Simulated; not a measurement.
## 1T-SnSSe 3 layers, AA: gap against applied field, fitted and tested on a withheld row

System: 1T-SnSSe 3 layers, AA, 3 Se, 3 Sn and 3 S in the cell. Cell as run: a = 3.751, b = 3.751, c = 32.902 Å, angles 90.0, 90.0, 120.0°, 9 atoms. From the study “3-layer 1T-SnSSe (AA) in a perpendicular field”.

Method: plane-wave DFT, PBE-D3(BJ), built-in PAW; response to a field along the normal, atoms held. The program's warnings: xc potential rough in thin density. Semilocal functionals give gaps that are too small, and excitons are not included. Spin-orbit coupling is left out, which matters for the bands of elements this heavy.

The smaller of the gaps on the path and on the k-mesh, counted as 0 under 0.03 eV.

The table, with one value held back:

```tsv
applied field (V/Å)	gap (eV)
-0.25	0.8925
-0.03	0.6707
0	0.6369
0.03	0.6030
0.15	?
0.25	0.3564
```

What gap should the row at applied field = 0.15 V/Å hold? Fit a suitable law to the other rows.

**Law.** A field shifts band edges to first order where they sit on different layers and to second order through mixing, so the gap is fitted as a parabola in the field. In symbols, E_g = c0 + c1 F + c2 F², with gap in eV.

**Fit.** Least squares on 5 rows gives c0 = 0.636987, c1 = -1.073 and c2 = -0.200575.

```tsv
applied field (V/Å)	computed	fit	computed − fit
-0.25	0.8925	0.89270	-0.00020
-0.03	0.6707	0.66900	0.00170
0	0.6369	0.63699	-0.00009
0.03	0.6030	0.60462	-0.00162
0.25	0.3564	0.35620	0.00020
```

The linear term is -1.07 eV per V/Å and the quadratic one -0.201 eV per (V/Å)².

**Prediction.** At applied field = 0.15 V/Å the law predicts 0.47152 eV. The computed value is 0.4673 eV, 0.00422 below the prediction (0.9 % of it). The row lies between fitted rows, so this is an interpolation. The miss is 4 times the rms residual of the fit, 0.00106.

Measured cost of this study's runs, whether or not they are used above (PBE-D3(BJ), SnSeS, 9 atoms, k-mesh 12×12×1, cutoff 420 eV), all on 4 threads of Intel Xeon Platinum 8488C (Sapphire Rapids), shared host:

| run | runs | wall time |
| --- | --- | --- |
| SCF, bands and DOS | 2 | 35 to 36 s each |
| SCF and bands | 4 | 22 s each |

[Logs are printed without paths, hosts, clocks, repeated set-up lines and the standing remarks that a program may print on its own settings, such as how far it seeks lower states.]

[Hosts, paths, dates, database ids (printed as entryN), source tags and the programs' standing remarks are cut or masked in the printed files.]

[Maps of the electrostatic potential energy from the program leave out the sawtooth potential of an applied field or a dipole correction, so their vacuum need not be flat; planar profiles and work functions include it.]
